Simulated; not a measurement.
# OH on Al(111): change of the work function

Aim: the work function of Al(111) at several coverages of OH (hcp site), and the dipole that each adsorbate carries.

Program: an electronic-structure code. Level of theory: plane-wave DFT, PBE, built-in PAW, in the first sound run; inputs show where later runs differ. Results are calculated unless marked as measured.

## Step 1: The structure

The cell holds 4 atoms: 4 Al. Cell: a = 2.864 Å, b = 2.864 Å, c = 25.015 Å, α = 90.0°, β = 90.0°, γ = 60.0°. Vacuum lies along c.

## Step 2: The clean slab

The bare slab comes first, as the zero from which every change is counted. The two lowest layers are held at bulk places and the upper ones relax. The dipole correction removes the false field that a one-sided slab makes across the periodic vacuum, so each face gets a flat vacuum level of its own.

The input, input.yaml:

```yaml
crystal:
  lattice:
    - [2.8637824638, 0.0, 0.0]
    - [1.4318912319, 2.4801083646, 0.0]
    - [0.0, 0.0, 25.0148057707]
  atoms:
    - { symbol: Al, position: [0.0, 0.0, 0.3597869231] }
    - { symbol: Al, position: [0.3333333333, 0.3333333333, 0.4532623077] }
    - { symbol: Al, position: [0.6666666667, 0.6666666667, 0.5467376923] }
    - { symbol: Al, position: [0.0, 0.0, 0.6402130769] }
kpoints:
  mp_grid: { grid: [12, 12, 1] }
hamiltonian:
  xc: pbe
scf:
  occupations: { method: fermi_dirac, width: 0.1 }
  convergence: { dr2_threshold: 1.0e-08 }
efield:
  axis: 3
  dipole_correction: true
  ramp_position: 0.97
  ramp_width: 0.06
relax:
  f_tol: 0.02
  max_steps: 60
  constraints: [{ sites: [0, 1] }]
output:
  write_potential: true
  write_density: true
  volumetric_format: npy
```

Command:

```bash
> dft run input.yaml --threads 4 --pin off --max-ram 6144MiB --backend cpu --events-out ev --progress --plain --runs-dir out
```

Numbers of over 12 decimals in the logs are rounded to 6 here.

What it wrote:

```text
Engine: dft, x86_64-unknown-linux-gnu
Pseudopotentials: kind: paw
Pseudopotential: Al, paw, valence charge 3, recommended cutoff 420 eV (normal), Al.paw
Functional definition: PBE
  parameter kappa = 0.804
  parameter beta = 0.066725
  exchange = pbe_x(kappa = kappa, mu = beta*pi^2/3)
  correlation = pbe_c(beta = beta)
Crystal: 4 atoms, lattice volume = 177.667 Å³
Basis set: ecut = 420 eV, 3467 PW (Γ), exchange–correlation on 40×40×360 points (8 copies of the dense FFT grid, shifted against one another)
Bands: 10, of which v1, the nominal top of the filled ones, is band 6 counted from 1 (5 counted from 0)
Symmetry: 6 space group operations
k-points: 19 of 144 (time reversal used)
Non-local potential: Al, projectors of the file, l = 0: 2, l = 1: 2, l = 2: 1
PAW form: soft (Blöchl's): semilocal exchange-correlation on the pseudo side does not see the compensation charge
PAW one-centre angular grid: Al, 110 points (default); XC on 64 Gauss nodes
Initial density: superposition of atomic densities (neutral atoms: chi_scale 0, normalization atom), corrected by the library's trained network
Initial wavefunctions: pseudopotential atomic-orbital guess
Functional: x = pbe(κ = 0.804, μ = 0.219515), c = pbe(β = 0.066725)
SCF iter   1: F=—  HF=-2149.281065 eV  |F-HF|=—  |Δ(HF+E_count)|=         —  Δρ=1.37e-3  dr2=4.13e-2  ethr=1.77e-3  p=0.000 e·Å  D=3.75e-14 V/Å  ΔV_dip=-0.00 eV  dr2_dipole=1.23e-6  V_vac-E_F(+/−)=3.96/3.96 eV  ⟨swp⟩=8.2  Hψ=1709  notcnv=0
efield: sawtooth ramp at fractional position 0.9700 (set: `efield.ramp_position`, or a place that a band, a saddle search or an elastic batch's reference lends), width 0.0600; the density the first Hamiltonian is built on has a dipole p = 0.000 e·Å; the dipole correction subtracts the counter field D = 3.75e-14 V/Å, which shifts the + side's vacuum level by -0.00 eV against the − side's; the planar-averaged density in the ramp window peaks in size at 6.8e-6 e/Å³
preconditioner: auto → LDOS  [metal: Δε(μ)=0.035 eV  Ē_g=6.481 eV  σ=0.100 eV  W_gap=0.09  n_scr=12 (ndim 8)  ℏωp=9.7 eV  f_vac=0.517  D(μ)=1.93/eV (n_scr^D=10)  β→1.0]
SCF iter   2: F=—  HF=-2149.278663 eV  |F-HF|=—  |Δ(HF+E_count)|=   2.40e-3  Δρ=4.15e-4  dr2=5.50e-4  ethr=3.44e-4  p=-0.000 e·Å  D=-2.16e-5 V/Å  ΔV_dip=0.00 eV  dr2_dipole=9.76e-7  V_vac-E_F(+/−)=4.05/4.05 eV  ⟨swp⟩=1.4  Hψ=364  notcnv=0
SCF iter   3: F=—  HF=-2149.278782 eV  |F-HF|=—  |Δ(HF+E_count)|=   1.19e-4  Δρ=1.46e-4  dr2=1.74e-4  ethr=4.59e-6  p=-0.000 e·Å  D=-1.13e-5 V/Å  ΔV_dip=0.00 eV  dr2_dipole=2.70e-9  V_vac-E_F(+/−)=4.05/4.05 eV  ⟨swp⟩=2.3  Hψ=349  notcnv=0
SCF iter   4: F=—  HF=-2149.278776 eV  |F-HF|=—  |Δ(HF+E_count)|=   5.35e-6  Δρ=2.72e-5  dr2=6.01e-6  ethr=1.45e-6  p=-0.000 e·Å  D=-4.98e-6 V/Å  ΔV_dip=0.00 eV  dr2_dipole=2.16e-9  V_vac-E_F(+/−)=4.05/4.05 eV  ⟨swp⟩=2.6  Hψ=311  notcnv=0
SCF iter   5: F=—  HF=-2149.278723 eV  |F-HF|=—  |Δ(HF+E_count)|=   5.37e-5  Δρ=8.22e-6  dr2=2.23e-7  ethr=5.01e-8  p=-0.000 e·Å  D=-2.02e-6 V/Å  ΔV_dip=0.00 eV  dr2_dipole=6.45e-11  V_vac-E_F(+/−)=4.05/4.05 eV  ⟨swp⟩=2.3  Hψ=315  notcnv=0
SCF iter   6: F=—  HF=-2149.278723 eV  |F-HF|=—  |Δ(HF+E_count)|=   3.20e-7  Δρ=1.90e-6  dr2=2.67e-8  ethr=1.85e-9  p=-0.000 e·Å  D=-6.70e-7 V/Å  ΔV_dip=0.00 eV  dr2_dipole=8.41e-14  V_vac-E_F(+/−)=4.05/4.05 eV  ⟨swp⟩=2.4  Hψ=314  notcnv=0
SCF iter   7: F=-2149.278723 eV  HF=-2149.278723 eV  |F-HF|=4.12e-9  |Δ(HF+E_count)|=   1.69e-8  Δρ=3.92e-7  dr2=9.34e-10  ethr=8.33e-11  p=-0.000 e·Å  D=-5.77e-8 V/Å  ΔV_dip=0.00 eV  dr2_dipole=5.22e-15  V_vac-E_F(+/−)=4.05/4.05 eV  ⟨swp⟩=9.1  Hψ=1233  notcnv=0
SCF 1 converged in 7 iterations: F = -2149.278723 eV  dr2 = 9.34e-10
  greatest PAW one-centre occupation: 0.462 electrons in one spin orbital (limit 2), on the Al atom at site 0 (counted from 0), in its partial waves of l = 0
relax step   1: F+E_penalty+E_count = -2149.27872285 eV  Δ(F+E_penalty+E_count) = +0.000e0 eV  max|allowed force component| = 1.320e-1 eV/Å  Δτ_max = 0.0000 Å  (7 SCF iters, accepted)
Initial density: handed on by an earlier stage of this run
Initial wavefunctions: those handed on with the density
iter 1 solved again at ethr=3.27e-4 eV; its pass at ethr=3.10e-3 eV (dr2=3.92e-2 eV) is discarded
SCF iter   1: F=—  HF=-2149.285074 eV  |F-HF|=—  |Δ(HF+E_count)|=         —  Δρ=1.34e-3  dr2=3.83e-2  ethr=3.27e-4  p=-0.000 e·Å  D=-5.98e-8 V/Å  ΔV_dip=0.00 eV  dr2_dipole=4.72e-3  V_vac-E_F(+/−)=4.05/4.05 eV  ⟨swp⟩=1.2  Hψ=1170  notcnv=0
efield: sawtooth ramp at fractional position 0.9700 (set: `efield.ramp_position`, or a place that a band, a saddle search or an elastic batch's reference lends), width 0.0600; the density the first Hamiltonian is built on has a dipole p = -0.000 e·Å; the dipole correction subtracts the counter field D = -5.98e-8 V/Å, which shifts the + side's vacuum level by +0.00 eV against the − side's; the planar-averaged density in the ramp window peaks in size at 1.7e-7 e/Å³
preconditioner: auto → LDOS  [metal: Δε(μ)=0.063 eV  Ē_g=6.503 eV  σ=0.100 eV  W_gap=0.15  n_scr=12 (ndim 8)  ℏωp=9.7 eV  f_vac=0.521  D(μ)=1.95/eV (n_scr^D=10)  β→1.0]
SCF iter   2: F=—  HF=-2149.281981 eV  |F-HF|=—  |Δ(HF+E_count)|=   3.09e-3  Δρ=4.25e-4  dr2=1.25e-3  ethr=3.19e-4  p=0.000 e·Å  D=1.82e-7 V/Å  ΔV_dip=-0.00 eV  dr2_dipole=2.59e-4  V_vac-E_F(+/−)=4.03/4.03 eV  ⟨swp⟩=2.1  Hψ=258  notcnv=0
SCF iter   3: F=—  HF=-2149.281849 eV  |F-HF|=—  |Δ(HF+E_count)|=   1.32e-4  Δρ=1.92e-4  dr2=2.96e-4  ethr=1.04e-5  p=0.000 e·Å  D=6.48e-5 V/Å  ΔV_dip=-0.00 eV  dr2_dipole=1.61e-6  V_vac-E_F(+/−)=4.02/4.02 eV  ⟨swp⟩=2.4  Hψ=337  notcnv=0
SCF iter   4: F=—  HF=-2149.281822 eV  |F-HF|=—  |Δ(HF+E_count)|=   2.76e-5  Δρ=2.12e-5  dr2=3.32e-6  ethr=2.46e-6  p=0.000 e·Å  D=8.41e-5 V/Å  ΔV_dip=-0.00 eV  dr2_dipole=8.90e-8  V_vac-E_F(+/−)=4.02/4.02 eV  ⟨swp⟩=2.3  Hψ=272  notcnv=0
SCF iter   5: F=—  HF=-2149.281817 eV  |F-HF|=—  |Δ(HF+E_count)|=   4.93e-6  Δρ=7.09e-6  dr2=1.97e-7  ethr=2.77e-8  p=0.000 e·Å  D=7.28e-5 V/Å  ΔV_dip=-0.00 eV  dr2_dipole=1.99e-8  V_vac-E_F(+/−)=4.02/4.02 eV  ⟨swp⟩=2.4  Hψ=343  notcnv=0
SCF iter   6: F=—  HF=-2149.281817 eV  |F-HF|=—  |Δ(HF+E_count)|=   1.41e-7  Δρ=1.36e-6  dr2=1.12e-8  ethr=1.64e-9  p=0.000 e·Å  D=6.54e-5 V/Å  ΔV_dip=-0.00 eV  dr2_dipole=2.02e-11  V_vac-E_F(+/−)=4.02/4.02 eV  ⟨swp⟩=2.5  Hψ=297  notcnv=0
SCF iter   7: F=-2149.281817 eV  HF=-2149.281817 eV  |F-HF|=2.24e-9  |Δ(HF+E_count)|=   5.36e-9  Δρ=3.43e-7  dr2=9.00e-10  ethr=8.33e-11  p=0.000 e·Å  D=6.31e-5 V/Å  ΔV_dip=-0.00 eV  dr2_dipole=1.89e-13  V_vac-E_F(+/−)=4.02/4.02 eV  ⟨swp⟩=9.1  Hψ=1237  notcnv=0
SCF 2 converged in 7 iterations: F = -2149.281817 eV  dr2 = 9.00e-10
  greatest PAW one-centre occupation: 0.463 electrons in one spin orbital (limit 2), on the Al atom at site 3 (counted from 0), in its partial waves of l = 0
relax step   2: F+E_penalty+E_count = -2149.28181683 eV  Δ(F+E_penalty+E_count) = -3.094e-3 eV  max|allowed force component| = 5.697e-2 eV/Å  Δτ_max = 0.0619 Å  (7 SCF iters, accepted)
SCF iter   1: F=—  HF=-2149.282212 eV  |F-HF|=—  |Δ(HF+E_count)|=         —  Δρ=2.15e-4  dr2=1.06e-3  ethr=4.10e-5  p=0.000 e·Å  D=6.31e-5 V/Å  ΔV_dip=-0.00 eV  dr2_dipole=1.83e-4  V_vac-E_F(+/−)=4.02/4.02 eV  ⟨swp⟩=2.3  Hψ=665  notcnv=0
efield: sawtooth ramp at fractional position 0.9700 (set: `efield.ramp_position`, or a place that a band, a saddle search or an elastic batch's reference lends), width 0.0600; the density the first Hamiltonian is built on has a dipole p = 0.000 e·Å; the dipole correction subtracts the counter field D = 6.31e-5 V/Å, which shifts the + side's vacuum level by -0.00 eV against the − side's; the planar-averaged density in the ramp window peaks in size at 5.2e-8 e/Å³
preconditioner: auto → LDOS  [metal: Δε(μ)=0.068 eV  Ē_g=6.492 eV  σ=0.100 eV  W_gap=0.16  n_scr=12 (ndim 8)  ℏωp=9.7 eV  f_vac=0.520  D(μ)=1.91/eV (n_scr^D=10)  β→1.0]
SCF iter   2: F=—  HF=-2149.282108 eV  |F-HF|=—  |Δ(HF+E_count)|=   1.04e-4  Δρ=1.28e-4  dr2=8.40e-5  ethr=8.83e-6  p=0.000 e·Å  D=7.96e-5 V/Å  ΔV_dip=-0.00 eV  dr2_dipole=8.17e-7  V_vac-E_F(+/−)=4.02/4.02 eV  ⟨swp⟩=1.6  Hψ=363  notcnv=0
SCF iter   3: F=—  HF=-2149.282097 eV  |F-HF|=—  |Δ(HF+E_count)|=   1.13e-5  Δρ=2.29e-5  dr2=9.95e-6  ethr=7.00e-7  p=-0.000 e·Å  D=-1.38e-5 V/Å  ΔV_dip=0.00 eV  dr2_dipole=1.95e-6  V_vac-E_F(+/−)=4.02/4.02 eV  ⟨swp⟩=2.7  Hψ=381  notcnv=0
SCF iter   4: F=—  HF=-2149.282096 eV  |F-HF|=—  |Δ(HF+E_count)|=   7.37e-7  Δρ=5.61e-6  dr2=6.74e-7  ethr=8.30e-8  p=-0.000 e·Å  D=-3.55e-5 V/Å  ΔV_dip=0.00 eV  dr2_dipole=1.17e-7  V_vac-E_F(+/−)=4.02/4.02 eV  ⟨swp⟩=1.4  Hψ=224  notcnv=0
SCF iter   5: F=-2149.282096 eV  HF=-2149.282096 eV  |F-HF|=7.79e-9  |Δ(HF+E_count)|=   4.75e-8  Δρ=9.72e-7  dr2=3.57e-9  ethr=8.33e-11  p=-0.000 e·Å  D=-4.17e-5 V/Å  ΔV_dip=0.00 eV  dr2_dipole=4.95e-10  V_vac-E_F(+/−)=4.02/4.02 eV  ⟨swp⟩=8.5  Hψ=1456  notcnv=0
SCF 3 converged in 5 iterations: F = -2149.282096 eV  dr2 = 3.57e-9
  greatest PAW one-centre occupation: 0.463 electrons in one spin orbital (limit 2), on the Al atom at site 0 (counted from 0), in its partial waves of l = 0
relax step   3: F+E_penalty+E_count = -2149.28209604 eV  Δ(F+E_penalty+E_count) = -2.792e-4 eV  max|allowed force component| = 2.389e-3 eV/Å  Δτ_max = 0.0093 Å  (5 SCF iters, accepted)
NSCF: frozen V_eff on 19 k-points
the band table was solved once a step of the walk had ended and its energy, with any forces and stress, was formed, with the checks that follow a solve (2035 applications of the Hamiltonian). They found nothing against the state; the energy, forces and stress were not computed again (output.eigenvalues in the input reference)
WARN: The input density's exchange-correlation potential varies sharply where the density is thin. Do not read a vacuum level from v_tot or v_xc, or from such a field of the output density. On a cell that repeats whose density bears no net charge and no dipole along the vacuum's axis use v_es (v_loc + v_h of the components); under efield.dipole_correction with no amplitude use v_es + v_field, which holds any external [...]
SCF converged after 5 iterations
Free energy (F): -2149.282096 eV
Harris-Foulkes:  -2149.282096 eV  (|F-HF|=7.79e-9)
Internal energy: -2149.219587 eV  (E = F + TS)
E sigma→0 (E₀):  -2149.250841 eV
Entropy (-TS):   -0.062509 eV (-15.627 meV/atom)
Fermi energy:    0.479266 eV
Dipole field:    D = -0.000073 V/Å  (p = -0.000072 e·Å, saw-weighted, corrected)
Work function:   Φ+ = 4.0205 eV   Φ− = 4.0187 eV
Levels:          The Fermi level and band energies are counted from a zero that moves with the ramp; work functions are not
--- Per-component energies (eV) ---
  E_band       = -44.413709
  E_kinetic    = 87.546439
  E_local      = -3014.590131  (includes V_loc(G=0)·N_el)
  E_nonlocal   = 41.703702
  E_hartree    = 1484.218594
  E_xc         = -156.809171
  E_vxc        = -112.957825  (∫ρ·V_xc dr)
  E_paw        = -1869.225999  (= ΣΔE_a)
  E_vpaw       = -14.554873  (= ΣTr[D̂ρ^β])
  E_aug_tail   = -0.000009  (compensation charges beyond the density's cutoff)
  E_efield     = 0.000000  (sawtooth field / dipole correction)
  E_vefield    = -0.000024  (∫n·V_field dr)
  E_ewald      = 1277.936989
  E_smearing   = -0.062509  (= −TS)
  E_closure    = 0.000000  (closes the sum)
  Σ components = -2149.282096   (vs F -2149.282096, Δ=0.00e0)
--- Forces (eV/Å), atoms counted from 1 ---
  atom   1  Al    -0.00000000     0.00000000     0.01001896
  atom   2  Al     0.00000000     0.00000000    -0.01099804
  atom   3  Al     0.00000000    -0.00000000    -0.00139941
  atom   4  Al    -0.00000000    -0.00000000     0.00238925
  max |Σ_I F_I| component: 1.08e-5 eV/Å
--- Band table (eV; the first three rows and the last of 19) ---
  k-point 0: bands = ["-10.3221", "-9.2285", "-7.6200", "-5.3461", "-2.8883", "0.0394", "2.5925", "4.0136", "4.4355", "5.4494"]
  k-point 1: bands = ["-10.1555", "-9.0628", "-7.4556", "-5.1818", "-2.7320", "0.1950", "2.7478", "4.1769", "4.6017", "5.6108"]
  k-point 2: bands = ["-9.6568", "-8.5668", "-6.9634", "-4.6912", "-2.2635", "0.6555", "3.1920", "4.6420", "5.0801", "5.6506"]
  k-point 18: bands = ["-2.6054", "-2.5276", "-2.5272", "-1.6010", "-1.5972", "-1.4746", "-0.1635", "-0.1632", "0.8321", "2.3628"]
--- Relaxed structure (3 steps of the walk, 3 accepted, 0 SCFs on fresh bases) ---
  F+E_penalty+E_count = -2149.28209604 eV   max|allowed force component| = 2.389e-3 eV/Å
  atoms:
    - { symbol: Al, position: [0.0, 0.0, 0.3597869231] }
    - { symbol: Al, position: [0.333333, 0.333333, 0.453262] }
    - { symbol: Al, position: [0.666667, 0.666667, 0.544636] }
    - { symbol: Al, position: [0, 0, 0.637923] }
```

Run time: 3.9 s. Hardware: 4 threads of Intel Xeon Platinum 8259CL at 2.50GHz (Skylake/Cascade Lake), shared host; peak memory 0.43 GiB; 14 s of CPU time.

Step by step:

```
step  energy less that of the first step (eV)  largest force component (eV/Å)
   1                                   0.0000                          0.1320
   2                                  -0.0031                          0.0570
   3                                  -0.0034                          0.0024
```

Forces are held to the 6 operations that the run works with; a distortion that breaks them can't arise in this run.

The atoms that moved most (Å):

```
atom     dx     dy      dz  length
 Al4  0.000  0.000  -0.057   0.057
 Al3  0.000  0.000  -0.053   0.053
```

Final coordinates:

```xyz
4
Lattice="2.8638 0.0000 0.0000 1.4319 2.4801 0.0000 0.0000 0.0000 25.0148" Properties=species:S:1:pos:R:3
Al    0.0000    0.0000    9.0000
Al    1.4319    0.8267   11.3383
Al    2.8638    1.6534   13.6240
Al    0.0000    0.0000   15.9575
```

This step gave:

| Property | Result |
| --- | --- |
| energy at zero smearing | -2149.2508 eV |
| work function, upper face | 4.021 eV |
| dipole along the normal | -7.21e-5 e·Å |

Running mean over 2.338 Å of the planar mean; the ramp of the sawtooth is left out. Table of electron's electrostatic potential energy less the Fermi level by z:

```csv
z (Å),electron's electrostatic potential energy less the Fermi level (eV)
4,4.02
5,4.01
6,3.92
7,2.91
8,-1.37
9,-4.40
10,-4.58
11,-4.61
12,-4.78
13,-4.77
14,-4.62
15,-4.59
16,-4.37
17,-1.17
18,3.02
19,3.93
20,4.01
21,4.02
```

The relaxation took 3 steps and lowered the energy by 0.0034 eV; the largest force on the free atoms ends at 0.0024 eV/Å.

The work function of the upper face is 4.02 eV.

(Continued in part 2 of 5.)

[Logs are printed without paths, hosts, clocks, repeated set-up lines and the standing remarks that a program may print on its own settings, such as how far it seeks lower states.]

[Hosts, paths, dates, database ids (printed as entryN), source tags and the programs' standing remarks are cut or masked in the printed files.]

[Maps of the electrostatic potential energy from the program leave out the sawtooth potential of an applied field or a dipole correction, so their vacuum need not be flat; planar profiles and work functions include it.]
